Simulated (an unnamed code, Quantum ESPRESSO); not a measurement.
# Work-function anisotropy of W, part 2 of 7

Which face of W holds its electrons most tightly, and does packing explain the order?

Quantum ESPRESSO 7.5; plane-wave DFT, PBE, GBRV ultrasoft pseudopotentials; geometry and cross-check by the unnamed code with PAW datasets.

So far. Step 2 (Relaxation with the unnamed code of (110)): The relaxation lowers the energy by 4 meV an atom. Held were the atoms numbered 3, 4 and 5; the forces quoted are those on the free ones.

## (3) Ground state of (110), PBE

Both faces of the slab are alike, so a plain periodic cell serves and symmetry is kept.

Level of this step: plane-wave DFT, PBE, GBRV ultrasoft pseudopotentials (Quantum ESPRESSO 7.5).

File 110.pbe.in:

```
&control
  prefix = '110.pbe'
  outdir = './out'
  pseudo_dir = './pseudo'
  calculation = 'scf'
  tprnfor = .true.
/
&system
  ibrav = 0
  nat = 7
  ntyp = 1
  ecutwfc = 40
  ecutrho = 200
  occupations = 'smearing'
  smearing = 'mv'
  degauss = 0.02
/
&electrons
  conv_thr = 1e-07
  mixing_beta = 0.4
  electron_maxstep = 120
  mixing_mode = 'local-TF'
/
ATOMIC_SPECIES
  W   183.8400  w_pbe_v1.2.uspp.F.UPF
CELL_PARAMETERS angstrom
  2.23445742850000 -1.58000000000000 0.00000000000000
  2.23445742850000 1.58000000000000 0.00000000000000
  0.00000000000000 0.00000000000000 29.40674457130000
ATOMIC_POSITIONS crystal
  W   -0.000000000000 -0.000000000000 0.272186600165
  W   0.500000000000 0.500000000000 0.346745501067
  W   0.000000000000 0.000000000000 0.424015478000
  W   0.500000000000 0.500000000000 0.500000000000
  W   0.000000000000 0.000000000000 0.575984522000
  W   0.500000000000 0.500000000000 0.653254499428
  W   0.000000000000 0.000000000000 0.727813401036
K_POINTS automatic
  12 12 1 0 0 0
```

Command:

```console
OMP_NUM_THREADS=1 mpirun -n 4 pw.x -nk 4 -in 110.pbe.in > 110.pbe.out
```

What it wrote:

```text
Program PWSCF v.7.5 starts
[citation notice left out]

     Parallel version (MPI & OpenMP), running on       4 processor cores
     Number of MPI processes:                 4
     Threads/MPI process:                     1

     MPI processes distributed on     1 nodes
[...]
Current dimensions of program PWSCF are:
     Max number of different atomic species (ntypx) = 10
     Max number of k-points (npk) =  40000
     Max angular momentum in pseudopotentials (lmaxx) =  4
     Message from routine setup:
     using ibrav=0 with symmetry is DISCOURAGED, use correct ibrav instead

     K-points division:     npool     =       4
     Subspace diagonalization in iterative solution of the eigenvalue problem:
     a serial algorithm will be used

     G-vector sticks info
     --------------------
     sticks:   dense  smooth     PW     G-vecs:    dense   smooth      PW
     Sum         399     321    103                66941    47839    9019

     Using Slab Decomposition

     bravais-lattice index     =            0
     lattice parameter (alat)  =       5.1715  a.u.
     unit-cell volume          =    1401.2084 (a.u.)^3
     number of atoms/cell      =            7
     number of atomic types    =            1
     number of electrons       =        98.00
     number of Kohn-Sham states=           59
     kinetic-energy cutoff     =      40.0000  Ry
     charge density cutoff     =     200.0000  Ry
     scf convergence threshold =      1.0E-07
     mixing beta               =       0.4000
     number of iterations used =            8  local-TF  mixing
     Exchange-correlation= SLA  PW   PBE  PBE
                           (   1   4   3   4   0   0   0)

     celldm(1)=   5.171501  celldm(2)=   0.000000  celldm(3)=   0.000000
     celldm(4)=   0.000000  celldm(5)=   0.000000  celldm(6)=   0.000000

     crystal axes: (cart. coord. in units of alat)
               a(1) = (   0.816497  -0.577350   0.000000 )
               a(2) = (   0.816497   0.577350   0.000000 )
               a(3) = (   0.000000   0.000000  10.745564 )

     reciprocal axes: (cart. coord. in units 2 pi/alat)
               b(1) = (  0.612372 -0.866025  0.000000 )
               b(2) = (  0.612372  0.866025 -0.000000 )
               b(3) = ( -0.000000  0.000000  0.093062 )

     PseudoPot. # 1 for W  read from file:
     ./pseudo/w_pbe_v1.2.uspp.F.UPF
     Pseudo is Ultrasoft + core correction, Zval = 14.0
     Generated by new atomic code, or converted to UPF format
     Using radial grid of  923 points,  8 beta functions with:
                l(1) =   0
                l(2) =   0
                l(3) =   0
                l(4) =   1
                l(5) =   1
                l(6) =   2
                l(7) =   2
                l(8) =   3
     Q(r) pseudized with  6 coefficients,  rinner =    1.350   1.350   1.350
                                                       1.350   1.350   1.350
                                                       1.350

     atomic species   valence    mass     pseudopotential
     W                14.00   183.84000     W ( 1.00)

      8 Sym. Ops., with inversion, found

   Cartesian axes

     site n.     atom                  positions (alat units)
         1        W      tau(   1) = (   0.0000000   0.0000000   2.9247987  )
         2        W      tau(   2) = (   0.8164966   0.0000000   3.7259761  )
         3        W      tau(   3) = (   0.0000000   0.0000000   4.5562857  )
         4        W      tau(   4) = (   0.8164966   0.0000000   5.3727822  )
         5        W      tau(   5) = (   0.0000000   0.0000000   6.1892788  )
         6        W      tau(   6) = (   0.8164966   0.0000000   7.0195884  )
         7        W      tau(   7) = (   0.0000000   0.0000000   7.8207658  )

     number of k points=    43  Marzari-Vanderbilt smearing, width (Ry)=  0.0200
                       cart. coord. in units 2pi/alat
        k(    1) = (   0.0000000   0.0000000   0.0000000), wk =   0.0138889
        k(    2) = (   0.0510310   0.0721688   0.0000000), wk =   0.0555556
        k(    3) = (   0.1020621   0.1443376   0.0000000), wk =   0.0555556
        k(    4) = (   0.1530931   0.2165064   0.0000000), wk =   0.0555556
        k(    5) = (   0.2041241   0.2886751   0.0000000), wk =   0.0555556
        k(    6) = (   0.2551552   0.3608439   0.0000000), wk =   0.0555556
        k(    7) = (  -0.3061862  -0.4330127   0.0000000), wk =   0.0277778
        k(    8) = (   0.1020621  -0.0000000   0.0000000), wk =   0.0277778
        k(    9) = (   0.1530931   0.0721688   0.0000000), wk =   0.0555556
        k(   10) = (   0.2041241   0.1443376   0.0000000), wk =   0.0555556
[...]
k(   43) = (  -0.6123724   0.0000000   0.0000000), wk =   0.0138889

     Dense  grid:    66941 G-vectors     FFT dimensions: (  24,  24, 256)

     Smooth grid:    47839 G-vectors     FFT dimensions: (  24,  24, 225)

     Initial potential from superposition of free atoms

     starting charge      97.2976, renormalised to      98.0000

     negative rho (up, down):  4.446E-01 0.000E+00
     Starting wfcs are   91 randomized atomic wfcs

     Self-consistent Calculation

     iteration #  1     ecut=    40.00 Ry     beta= 0.40
     Davidson diagonalization with overlap
     ethr =  1.00E-02,  avg # of iterations =  2.0

     negative rho (up, down):  4.435E-01 0.000E+00

     total energy              =   -1113.83426341 Ry
     estimated scf accuracy    <       1.48427254 Ry

     iteration #  2     ecut=    40.00 Ry     beta= 0.40
[...]
negative rho (up, down):  4.461E-01 0.000E+00

[...]
total energy              =   -1113.70897072 Ry
     estimated scf accuracy    <       0.65880724 Ry

     iteration #  3     ecut=    40.00 Ry     beta= 0.40
[...]
negative rho (up, down):  4.540E-01 0.000E+00

[...]
total energy              =   -1113.74959854 Ry
     estimated scf accuracy    <       0.02109674 Ry

     iteration #  4     ecut=    40.00 Ry     beta= 0.40
[...]
negative rho (up, down):  4.632E-01 0.000E+00

[...]
total energy              =   -1113.74983651 Ry
     estimated scf accuracy    <       0.01026986 Ry

[...]
iteration #  7     ecut=    40.00 Ry     beta= 0.40
[...]
negative rho (up, down):  4.499E-01 0.000E+00

[...]
total energy              =   -1113.75044388 Ry
     estimated scf accuracy    <       0.00383142 Ry

     iteration #  8     ecut=    40.00 Ry     beta= 0.40
[...]
negative rho (up, down):  4.569E-01 0.000E+00

[...]
total energy              =   -1113.74968522 Ry
     estimated scf accuracy    <       0.00327402 Ry

     iteration #  9     ecut=    40.00 Ry     beta= 0.40
[...]
negative rho (up, down):  4.622E-01 0.000E+00

[...]
total energy              =   -1113.74996024 Ry
     estimated scf accuracy    <       0.00057267 Ry

     iteration # 10     ecut=    40.00 Ry     beta= 0.40
[...]
negative rho (up, down):  4.640E-01 0.000E+00

[...]
total energy              =   -1113.75007519 Ry
     estimated scf accuracy    <       0.00020947 Ry

     iteration # 11     ecut=    40.00 Ry     beta= 0.40
[...]
negative rho (up, down):  4.660E-01 0.000E+00

[...]
total energy              =   -1113.75015452 Ry
     estimated scf accuracy    <       0.00030404 Ry

     iteration # 12     ecut=    40.00 Ry     beta= 0.40
[...]
negative rho (up, down):  4.632E-01 0.000E+00

[...]
total energy              =   -1113.75012895 Ry
     estimated scf accuracy    <       0.00015121 Ry

     iteration # 13     ecut=    40.00 Ry     beta= 0.40
[...]
negative rho (up, down):  4.623E-01 0.000E+00

[...]
total energy              =   -1113.75013482 Ry
     estimated scf accuracy    <       0.00001856 Ry

     iteration # 14     ecut=    40.00 Ry     beta= 0.40
[...]
negative rho (up, down):  4.618E-01 0.000E+00

[...]
total energy              =   -1113.75013701 Ry
     estimated scf accuracy    <       0.00000159 Ry

     iteration # 15     ecut=    40.00 Ry     beta= 0.40
[...]
negative rho (up, down):  4.618E-01 0.000E+00

[...]
total energy              =   -1113.75013753 Ry
     estimated scf accuracy    <       0.00000021 Ry

     iteration # 16     ecut=    40.00 Ry     beta= 0.40
[...]
negative rho (up, down):  4.619E-01 0.000E+00

[...]
End of self-consistent calculation

          k = 0.0000 0.0000 0.0000 (  5945 PWs)   bands (ev):

   -64.2515 -64.2434 -64.2140 -64.1643 -64.1286 -64.0887 -64.0883 -29.0572
   -28.9407 -28.7570 -28.4737 -28.2088 -28.2018 -28.1672 -28.0938 -28.0059
   -27.9696 -27.8655 -27.8611 -27.8586 -27.8585 -27.8089 -27.8014 -27.8003
   -27.7819 -27.7764 -27.6450 -27.6449   0.4984   1.0806   1.9503   2.9260
     3.5677   3.7400   3.7777   6.4515   6.6699   7.0159   7.5357   8.0595
     8.1339   8.2252   8.4046   8.4873   8.6144   8.6732   8.7168   8.9484
     9.1078   9.5093  10.0535  10.3745  10.5342  11.5569  11.6522  11.7161
    11.7954  11.9713  12.0745

          k = 0.0510 0.0722 0.0000 (  5944 PWs)   bands (ev):

   -64.2451 -64.2376 -64.2087 -64.1602 -64.1256 -64.0850 -64.0847 -29.0324
   -28.9243 -28.7552 -28.4966 -28.2553 -28.2349 -28.1757 -28.1017 -28.0480
   -27.9643 -27.9063 -27.8961 -27.8870 -27.8736 -27.8432 -27.8338 -27.8278
   -27.8059 -27.7971 -27.6762 -27.6760   0.7462   1.3169   2.1771   3.1551
     3.8138   3.9879   4.0297   6.5107   6.7166   7.0455   7.5524   7.9145
     7.9653   8.0695   8.2821   8.3871   8.5379   8.5509   8.7789   8.9061
     9.1510   9.6251   9.8323  10.0544  10.6498  11.3593  11.4368  11.6402
    11.7138  11.9308  11.9921

          k = 0.1021 0.1443 0.0000 (  5969 PWs)   bands (ev):

   -64.2274 -64.2214 -64.1940 -64.1490 -64.1180 -64.0750 -64.0748 -28.9618
   -28.8824 -28.7608 -28.5755 -28.3919 -28.3284 -28.2345 -28.2048 -28.1137
   -28.0475 -28.0294 -27.9853 -27.9418 -27.9401 -27.9104 -27.8885 -27.8814
   -27.8454 -27.8259 -27.7144 -27.7135   1.4396   1.9609   2.7671   3.7192
     4.4298   4.6347   4.6803   6.6324   6.7863   7.0353   7.4595   7.5325
     7.6124   7.8494   8.0441   8.0825   8.2240   8.2605   8.3904   8.9352
     9.1046   9.6408   9.7712  10.3605  11.1997  11.2688  11.3336  11.5059
    11.5304  11.6879  11.8576

          k = 0.1531 0.2165 0.0000 (  5987 PWs)   bands (ev):

   -64.2025 -64.1988 -64.1733 -64.1340 -64.1089 -64.0614 -64.0614 -28.8647
   -28.8460 -28.8035 -28.7202 -28.5938 -28.4921 -28.4113 -28.3402 -28.2352
   -28.2290 -28.1748 -28.0677 -28.0032 -27.9751 -27.9637 -27.9445 -27.9162
   -27.8476 -27.8340 -27.7284 -27.7282   2.4311   2.8126   3.4349   4.2108
     4.9153   5.3039   5.3376   6.7553   6.8123   6.9108   7.1061   7.3758
     7.5814   7.6138   7.7897   7.8938   7.9006   8.1105   8.1229   8.4307
     8.4434  10.6612  10.6616  11.2851  11.3427  11.5333  11.5445  11.6128
    11.7859  12.0258  12.0333

          k = 0.2041 0.2887 0.0000 (  6014 PWs)   bands (ev):

   -64.1767 -64.1753 -64.1506 -64.1198 -64.1024 -64.0479 -64.0479 -28.9267
   -28.9163 -28.8568 -28.8246 -28.7356 -28.6966 -28.5847 -28.4722 -28.3814
   -28.3151 -28.2220 -28.1408 -28.0888 -28.0634 -27.9710 -27.9509 -27.9021
   -27.8517 -27.8403 -27.7363 -27.7337   3.4640   3.5373   3.8137   4.2818
     4.8390   5.3468   5.5665   6.6544   6.7359   6.7998   6.9960   7.1295
     7.2439   7.5277   7.5694   7.9244   8.0033   8.4305   8.4536   8.9901
     9.0152  11.3549  11.5989  11.6344  11.7475  11.9434  11.9471  12.0171
    12.2900  12.6389  12.7280

          k = 0.2552 0.3608 0.0000 (  6012 PWs)   bands (ev):

   -64.1574 -64.1572 -64.1298 -64.1100 -64.1022 -64.0381 -64.0381 -29.0508
   -29.0298 -28.9858 -28.9403 -28.8740 -28.7556 -28.7147 -28.4600 -28.3713
   -28.3093 -28.2459 -28.2007 -28.1804 -28.1759 -27.9604 -27.9324 -27.9017
   -27.8569 -27.8461 -27.7387 -27.7381   3.8259   3.8293   4.2062   4.2104
     4.6845   5.1579   5.4467   6.4756   6.5322   6.5971   6.7514   6.9317
     6.9926   7.1091   7.7575   8.2715   8.3891   9.1827   9.3430  10.0979
    10.2580  11.5517  11.7751  11.9310  12.0050  12.0415  12.2831  12.3278
    12.4812  12.4954  13.0233

[...]
the Fermi energy is     9.9229 ev

!    total energy              =   -1113.75013757 Ry
     estimated scf accuracy    <       0.00000003 Ry
     smearing contrib. (-TS)   =       0.00060582 Ry
     internal energy E=F+TS    =   -1113.75074339 Ry

     The total energy is F=E-TS. E is the sum of the following terms:
     one-electron contribution =   -9903.58339645 Ry
     hartree contribution      =    4965.68983880 Ry
     xc contribution           =    -288.55928307 Ry
     ewald contribution        =    4112.70209734 Ry

     convergence has been achieved in  16 iterations

     negative rho (up, down):  4.619E-01 0.000E+00

     Forces acting on atoms (cartesian axes, Ry/au):

     atom    1 type  1   force =     0.00000000    0.00000000   -0.00024302
     atom    2 type  1   force =     0.00000000    0.00000000    0.00091038
     atom    3 type  1   force =     0.00000000    0.00000000   -0.01199610
     atom    4 type  1   force =     0.00000000    0.00000000    0.00000000
     atom    5 type  1   force =     0.00000000    0.00000000    0.01199610
     atom    6 type  1   force =     0.00000000    0.00000000   -0.00091038
     atom    7 type  1   force =     0.00000000    0.00000000    0.00024302

     Total force =     0.017017     Total SCF correction =     0.001266

[...]
=------------------------------------------------------------------------------=
   JOB DONE.
=------------------------------------------------------------------------------=
```

Read from the output:

```
free energy  : -15153.3426 eV
Fermi energy : 9.923 eV
```

## (4) Potential by pp.x of (110)

The vacuum level is read from the electrostatic potential (plot_num = 11), averaged over planes.

File 110.pbe.pot.in:

```
&inputpp
  prefix = '110.pbe'
  outdir = './out'
  filplot = '110.pbe.pot.dat'
  plot_num = 11
/
```

Command:

```console
OMP_NUM_THREADS=1 mpirun -n 4 pp.x -in 110.pbe.pot.in > 110.pbe.pot.out
```

What it wrote:

```text
[banner, memory and clock lines left out]
Program POST-PROC v.7.5 starts

          URL

     ./out/110.pbe.save/

     IMPORTANT: XC functional enforced from input :
     Exchange-correlation= PBE
                           (   1   4   3   4   0   0   0)
     Any further DFT definition will be discarded
     Please, verify this is what you really want

     negative rho (up, down):  4.619E-01 0.000E+00

     Calling punch_plot, plot_num =  11
     Writing data to file  110.pbe.pot.dat
     Message from routine chdens:
     namelist plot not found or invalid, exiting
```

Numbers from this step:

| Property | Result |
| --- | --- |
| work function of the upper face | 4.839 eV |
| slope of the potential above | 8.21e-4 eV/Å |
| upper vacuum line continued to the top atoms, over the Fermi level | 4.835 eV |
| work function of the lower face | 4.840 eV |
| slope of the potential below | -5.64e-4 eV/Å |
| lower vacuum line continued to the bottom atoms, over the Fermi level | 4.836 eV |

The potential energy, planar mean oscillates, so the rows of the table below give means over windows of 2.3 Å about each position, cut where the curve ends. Its maxima inside the range that stand out by 2 % of the span (Å: eV): 9.1: -3.21, 11.4: -2.58, 13.6: -2.87, 15.9: -2.87, 18.0: -2.58, 20.3: -3.21. Its minima: 8.0: -15.3, 10.2: -15.7, 12.5: -15.6, 14.7: -15.6, 16.9: -15.6, 19.2: -15.7, 21.4: -15.3.

Electrostatic potential energy of an electron; zero at the Fermi level. Potential energy, planar mean against z; means over each step:

```csv
z (Å),"potential energy, planar mean (eV)"
1.15,4.84
3.45,4.84
5.75,3.92
8.05,-9.10
10.35,-9.50
12.65,-9.47
14.95,-9.51
17.25,-9.43
19.55,-9.73
21.85,-7.73
24.15,4.56
26.45,4.84
28.75,4.84
```

## (5) Ground state of (110), PBEsol

The same atoms under a second functional.

Level of this step: plane-wave DFT, PBEsol, GBRV ultrasoft pseudopotentials (Quantum ESPRESSO 7.5).

110.pbesol.in, as its differences from the input of step 3:

```diff
@@ -1,3 +1,3 @@
 &control
-  prefix = '110.pbe'
+  prefix = '110.pbesol'
   outdir = './out'
@@ -24,3 +24,3 @@
 ATOMIC_SPECIES
-  W   183.8400  w_pbe_v1.2.uspp.F.UPF
+  W   183.8400  w_pbesol_v1.2.uspp.F.UPF
 CELL_PARAMETERS angstrom
```

Command:

```console
OMP_NUM_THREADS=1 mpirun -n 4 pw.x -nk 4 -in 110.pbesol.in > 110.pbesol.out
```

What it wrote:

```text
[banner, memory and clock lines left out]
Program PWSCF v.7.5 starts
[...]
Message from routine setup:
[...]
number of electrons       =        98.00
     number of Kohn-Sham states=           59
     kinetic-energy cutoff     =      40.0000  Ry
     charge density cutoff     =     200.0000  Ry
[...]
number of k points=    43  Marzari-Vanderbilt smearing, width (Ry)=  0.0200
[...]
Dense  grid:    66941 G-vectors     FFT dimensions: (  24,  24, 256)
[...]
negative rho (up, down):  4.387E-01 0.000E+00
     Starting wfcs are   91 randomized atomic wfcs
[...]
negative rho (up, down):  4.371E-01 0.000E+00
[...]
estimated scf accuracy    <       1.44899658 Ry
[...]
negative rho (up, down):  4.392E-01 0.000E+00
[...]
estimated scf accuracy    <       0.64589993 Ry
[...]
negative rho (up, down):  4.470E-01 0.000E+00
[...]
estimated scf accuracy    <       0.01987959 Ry
[...]
negative rho (up, down):  4.562E-01 0.000E+00
[...]
estimated scf accuracy    <       0.00995687 Ry
[...]
negative rho (up, down):  4.562E-01 0.000E+00
[...]
estimated scf accuracy    <       0.00670589 Ry
[...]
negative rho (up, down):  4.515E-01 0.000E+00
[...]
estimated scf accuracy    <       0.00662055 Ry
[...]
negative rho (up, down):  4.212E-01 0.000E+00
[...]
estimated scf accuracy    <       0.00475170 Ry
[...]
negative rho (up, down):  4.231E-01 0.000E+00
[...]
estimated scf accuracy    <       0.01147019 Ry
[...]
negative rho (up, down):  4.450E-01 0.000E+00
[...]
estimated scf accuracy    <       0.00821259 Ry
[...]
negative rho (up, down):  4.448E-01 0.000E+00
[...]
estimated scf accuracy    <       0.00087189 Ry
[...]
negative rho (up, down):  4.649E-01 0.000E+00
[...]
estimated scf accuracy    <       0.00075642 Ry
[...]
negative rho (up, down):  4.639E-01 0.000E+00
[...]
estimated scf accuracy    <       0.00067117 Ry
[...]
negative rho (up, down):  4.595E-01 0.000E+00
[...]
estimated scf accuracy    <       0.00049540 Ry
[...]
negative rho (up, down):  4.549E-01 0.000E+00
[...]
estimated scf accuracy    <       0.00012457 Ry
[...]
negative rho (up, down):  4.548E-01 0.000E+00
[...]
estimated scf accuracy    <       0.00000049 Ry
[...]
negative rho (up, down):  4.549E-01 0.000E+00
[...]
estimated scf accuracy    <       0.00000030 Ry
[...]
negative rho (up, down):  4.550E-01 0.000E+00
[...]
the Fermi energy is     9.7799 ev
!    total energy              =   -1113.05503958 Ry
     estimated scf accuracy    <       0.00000005 Ry
     smearing contrib. (-TS)   =       0.00065128 Ry
     internal energy E=F+TS    =   -1113.05569085 Ry
[...]
one-electron contribution =   -9904.72204186 Ry
     hartree contribution      =    4965.84172748 Ry
     xc contribution           =    -286.87747381 Ry
     ewald contribution        =    4112.70209734 Ry
     convergence has been achieved in  17 iterations
     negative rho (up, down):  4.550E-01 0.000E+00
[...]
Total force =     0.027460     Total SCF correction =     0.001026
[...]
```

Read from the output:

| Property | Result |
| --- | --- |
| free energy | -15143.8853 eV |
| Fermi energy | 9.780 eV |

## (6) Electrostatic potential of (110)

File 110.pbesol.pot.in:

```
&inputpp
  prefix = '110.pbesol'
  outdir = './out'
  filplot = '110.pbesol.pot.dat'
  plot_num = 11
/
```

Command:

```console
OMP_NUM_THREADS=1 mpirun -n 4 pp.x -in 110.pbesol.pot.in > 110.pbesol.pot.out
```

Read from the output:

- work function of the upper face: 4.946 eV
- slope of the potential above: 7.41e-4 eV/Å
- upper vacuum line continued to the top atoms, over the Fermi level: 4.942 eV
- work function of the lower face: 4.946 eV
- slope of the potential below: -5.08e-4 eV/Å
- lower vacuum line continued to the bottom atoms, over the Fermi level: 4.943 eV

On (110) the work function under PBEsol lies +0.11 eV from PBE's.

[end of part 2 of 7]

[Logs are printed without paths, hosts, clocks, repeated set-up lines and the standing remarks that a program may print on its own settings, such as how far it seeks lower states.]

[Hosts, paths, dates, database ids (printed as entryN), source tags and the programs' standing remarks are cut or masked in the printed files.]

[Maps of the electrostatic potential energy from the unnamed code leave out the sawtooth potential of an applied field or a dipole correction, so their vacuum need not be flat; planar profiles and work functions include it.]
